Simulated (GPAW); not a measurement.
**PtS2 (1T monolayer): G0W0 on several meshes in GPAW**

How does the mesh move the gap of PtS2 (1T monolayer)?

Calculated with GPAW 26.7.0; LDA and many-body steps on it, plane waves.

Most raw output is cut from this account.

## (1) The starting structure

The cell holds 3 atoms: 1 Pt and 2 S. Its edges and angles: a = 3.507 Å, b = 3.507 Å, c = 13.900 Å, α = 90.0°, β = 90.0°, γ = 120.0°. Vacuum lies along c.

Structure file:

```
Pt S
1.0
     3.50749    0.00000    0.00000
    -1.75374    3.03757    0.00000
     0.00000    0.00000   13.90000
Pt S
1 2
Cartesian
  0.0000 0.0000 6.9500
  0.0000 2.0250 8.1622
  1.7537 1.0125 5.7378
```

The structure was relaxed with LDA. The runs that relaxed it are not among those shown. Spin-orbit coupling is left out unless a step names it.

## (2) Empty states on the mesh, 9×9×1 mesh, 250 bands

This step: GPAW 26.7.0; DFT, LDA, plane waves, PAW.

The sums over transitions need many empty states on a uniform mesh; this step solves for them.

Contents of run.py:

```python
import json
import numpy as np
from gpaw.mpi import world
from gpaw import GPAW

calc = GPAW('gs.gpw').fixed_density(kpts={'size': (9, 9, 1), 'gamma': True},
    parallel={'domain': 1, 'band': 1},
    txt='nscf.txt')
calc.diagonalize_full_hamiltonian(nbands=250)
calc.write('full.gpw', mode='all')
res = {}
kpts = calc.get_ibz_k_points()
res['kpts'] = kpts
res['eigenvalues'] = [calc.get_eigenvalues(kpt=k) for k in range(len(kpts))]
res['n_electrons'] = calc.get_number_of_electrons()

if world.rank == 0:
    with open('result.json', 'w') as f:
        json.dump(res, f, default=lambda x: x.tolist())
```

The run is started by

```bash
$ mpirun -n 4 gpaw python run.py
```

Wall time 1.8 min (4 MPI ranks of Arm Neoverse V1, shared host); peak memory 4 GiB; 7.4 min of CPU time.

This step gave:

```
gap                                                           : 1.803 eV
k of the valence top                                          : 0.1111, 0, 0
k of the conduction bottom                                    : 0.2222, 0, 0
least direct gap                                              : 1.901 eV
k points computed                                             : 12
lowest point of the top converged band, above the valence top : 76.5020 eV
```

On this mesh the gap is 1.803 eV.

## (3) 9×9×1

G0W0 replaces the xc potential by the self-energy, built once from these orbitals. Only a window of levels is corrected, while the sums run over the empty bands that the input names.

This step: G0W0 on LDA, plane waves, PAW.

Contents of run.py:

```python
import json
import numpy as np
from gpaw.mpi import world
from gpaw.response.g0w0 import G0W0

gw = G0W0('full.gpw',
    filename='gw',
    kpts=[0, 1, 3],
    bands=(12, 16),
    ecut=48,
    nbands=111,
    truncation='2D',
    integrate_gamma='sphere',
    q0_correction=True,
    frequencies={'type': 'nonlinear', 'domega0': 0.15, 'omega2': 15.0},
    eta=0.1,
    nblocksmax=True)
gw.calculate()
res = {mode: {k: v for k, v in r.items() if k != 'sigma_eskwn'}
       for mode, r in gw.all_results.items()}

if world.rank == 0:
    with open('result.json', 'w') as f:
        json.dump(res, f, default=lambda x: x.tolist())
```

The run is started by

```bash
$ mpirun -n 4 gpaw python run.py
```

Wall time 2.6 min (4 MPI ranks); peak memory 1.9 GiB.

Numbers from this step:

* G0W0 gap on the points computed: 2.893 eV
* least direct G0W0 gap on the computed points: 3.028 eV
* Z at the valence top: 0.7180
* Z at the conduction bottom: 0.7015
* starting gap on the mesh: 1.803 eV
* k of the valence top: 0.1111, 0, 0
* k of the conduction bottom: 0.2222, 0, 0

The gap on the mesh goes from 1.80 eV to 2.89 eV, a correction of +1.09 eV.

## (4) Empty states on the mesh, 6×6×1 mesh, 121 bands

This step: DFT, LDA, plane waves, PAW.

Contents of run.py:

```python
import json
import numpy as np
from gpaw.mpi import world
from gpaw import GPAW

calc = GPAW('gs.gpw').fixed_density(kpts={'size': (6, 6, 1), 'gamma': True},
    nbands=141,
    convergence={'bands': 121},
    txt='nscf.txt')
calc.write('full.gpw', mode='all')
res = {}
kpts = calc.get_ibz_k_points()
res['kpts'] = kpts
res['eigenvalues'] = [calc.get_eigenvalues(kpt=k) for k in range(len(kpts))]
res['n_electrons'] = calc.get_number_of_electrons()

if world.rank == 0:
    with open('result.json', 'w') as f:
        json.dump(res, f, default=lambda x: x.tolist())
```

The run is started by

```bash
$ mpirun -n 4 gpaw python run.py
```

Wall time 31 s (4 MPI ranks); peak memory 0.86 GiB; 2.1 min of CPU time.

Numbers from this step:

```
gap                                                           : 2.063 eV
k of the valence top                                          : 0.3333, -0.1667, 0
k of the conduction bottom                                    : 0.1667, 0, 0
least direct gap                                              : 2.081 eV
k points computed                                             : 7
lowest point of the top converged band, above the valence top : 46.08 eV
```

On this mesh the gap is 2.063 eV.

## (5) 6×6×1

This step: G0W0 on LDA, plane waves, PAW.

Contents of run.py:

```python
import json
import numpy as np
from gpaw.mpi import world
from gpaw.response.g0w0 import G0W0

gw = G0W0('full.gpw',
    filename='gw',
    kpts=[0, 1, 2],
    bands=(12, 16),
    ecut=48,
    nbands=111,
    truncation='2D',
    integrate_gamma='sphere',
    q0_correction=True,
    frequencies={'type': 'nonlinear', 'domega0': 0.15, 'omega2': 15.0},
    eta=0.1,
    nblocksmax=True)
gw.calculate()
res = {mode: {k: v for k, v in r.items() if k != 'sigma_eskwn'}
       for mode, r in gw.all_results.items()}

if world.rank == 0:
    with open('result.json', 'w') as f:
        json.dump(res, f, default=lambda x: x.tolist())
```

The run is started by

```bash
$ mpirun -n 4 gpaw python run.py
```

The job ended after 46 s (4 MPI ranks; peak memory 1.4 GiB).

Numbers from this step:

| Quantity | Value |
| --- | --- |
| G0W0 gap on the points computed | 3.244 eV |
| least direct G0W0 gap on the computed points | 3.257 eV |
| Z at the valence top | 0.7224 |
| Z at the conduction bottom | 0.7027 |
| starting gap on the mesh | 2.063 eV |
| k of the valence top | 0.3333, -0.1667, 0 |
| k of the conduction bottom | 0.1667, 0, 0 |

Against G0W0 in GPAW (9×9×1 mesh, 111 bands, screening to 48 eV, full frequency, Hilbert transform), the gap moves by +0.351 eV.

## (6) The runs together

Times are wall times on 4 MPI ranks of Arm Neoverse V1, shared host, good to a factor of about two.

```
  run   mesh  bands  screening cutoff (eV)  DFT gap (eV)  gap on the mesh (eV)  direct (eV)     time
9×9×1  9×9×1    111                     48         1.803                 2.893        3.028  2.6 min
6×6×1  6×6×1    111                     48         2.063                 3.244        3.257     46 s
```

## (7) What came out

| Quantity | Value |
| --- | --- |
| 9×9×1 | 2.893 eV |
| 6×6×1 | 3.244 eV |
| known limits | not at the basis limit; no spin polarisation; d states lean on the start; no spin-orbit coupling |

**Reading.** 6×6×1: +0.351 eV against 9×9×1, +0.260 eV of it in the start. Bands and cutoff are finite, so the gap is not at the basis limit. The miss can reach some tenths of an eV and take either sign; the mesh is an error of its own. These stock PAW sets were not made for GW. In the G0W0 runs levels were corrected at 3 k points alone, so a gap called «on the mesh» is the least over those, and an edge elsewhere would be missed. The runs have no spin polarisation. For a closed low-spin shell that is the natural state; where a d or f shell is open it is a constraint, and the gap is then not the crystal's own. With d states at the gap, one-shot GW leans hard on its start. The many-body steps are scalar-relativistic: spin-orbit coupling is not in them.

[Paths, hosts, dates, memory and timing lines, banners, echoed tables and standing remarks are left out of the program output.]

[Logs are printed without paths, hosts, clocks, repeated set-up lines and the standing remarks that a program may print on its own settings, such as how far it seeks lower states.]

[Runs of the session that timed out or met a known fault of the program may be left out.]

[Hosts, paths, dates, database ids (printed as entryN), source tags and the programs' standing remarks are cut or masked in the printed files.]
